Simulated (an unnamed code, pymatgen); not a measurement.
# What does Hf₃Fe look like in a diffractometer?

```
sample
1.0
    6.2967657000     0.0000000000     0.0000000000
   -3.1483828500     5.4531590600     0.0000000000
    0.0000000000     0.0000000000     4.2844742700
Hf Fe
6 2
Direct
0.18104000 0.81896000 0.75000000
0.18104000 0.36209000 0.75000000
0.63791000 0.81896000 0.75000000
0.81896000 0.63791000 0.25000000
0.36209000 0.18104000 0.25000000
0.81896000 0.18104000 0.25000000
0.66666667 0.33333333 0.75000000
0.33333333 0.66666667 0.25000000
```

A made-up structure: cell and coordinates come from a PBEsol relaxation of a made-up starting structure.

Q: Which lines appear with neutrons of λ = 1.225 Å between 10° and 70°, and how strong are they (the 25 strongest lines; no thermal factor)?

```
2θ (°)   d (Å)      I  hkl
12.898  5.4532    3.8  100
25.963  2.7266   23.3  200
30.885  2.3003  100.0  201
33.227  2.1422   20.3  002
34.576  2.0611    1.4  210
35.780  1.9939    1.1  102
38.510  1.8574    3.5  211
42.644  1.6845   18.6  202
42.942  1.6734    4.7  301
45.796  1.5742   29.8  220
48.709  1.4853    1.5  212
53.395  1.3633    5.3  400
56.260  1.2991   30.7  401
57.743  1.2685   40.7  222
57.913  1.2651   33.3  203
58.628  1.2510    4.0  320
59.437  1.2355    1.5  312
61.333  1.2009    1.3  321
62.902  1.1739    1.6  213
64.355  1.1501    7.9  402
64.579  1.1466    4.2  411
66.106  1.1230    2.4  303
68.333  1.0906    2.0  500
69.078  1.0803    6.3  322
69.756  1.0711    5.9  004
```

The strongest lines are 201 at 30.89°, 222 at 57.74° and 203 at 57.91°. These are simulated lines (pymatgen; kinematic powder neutron diffraction, constant wavelength, bound coherent scattering lengths of natural elements, Lorentz factor 1/(sin² θ cos θ), nuclear scattering alone).

Intensity goes as |F|² × multiplicity × Lorentz factor, with F = Σ b exp(−B s²) × Σ exp 2πi(hx + ky + lz) over the elements, s = sin θ/λ (b in fm):

| hkl | s (Å⁻¹) | Hf: b·T × phase sum | Fe: b·T × phase sum | abs F | m | L | I |
| --- | --- | --- | --- | --- | --- | --- | --- |
| 201 | 0.217 | 7.70 × (5.02) | 9.45 × (1.73) | 55.0 | 12 | 14.6 | 100.0 |
| 222 | 0.394 | 7.70 × (-5.43) | 9.45 × (-2.00) | 60.7 | 12 | 4.9 | 40.7 |
| 200 | 0.183 | 7.70 × (-2.91) | 9.45 × (-1.00) | 31.9 | 6 | 20.3 | 23.3 |

For 201, |F| is 85 % of what all atoms in phase would give; for 200 it is 49 %.

Measured cost of the runs behind these results (Hf3Fe), all on 4 threads of Arm Neoverse V1, shared host:

| program | run | level | atoms | k-mesh | cutoff | wall time |
| --- | --- | --- | --- | --- | --- | --- |
| pymatgen | neutron powder pattern | – | – | – | – | 1.6 s |
| unnamed code | cell relaxation | PBEsol, spin-polarised | 8 | 5×5×6 | 420 eV | 4.4 min |

[Logs are printed without paths, hosts, clocks, repeated set-up lines and the standing remarks that a program may print on its own settings, such as how far it seeks lower states.]

[A formula made up here can match a known compound.]
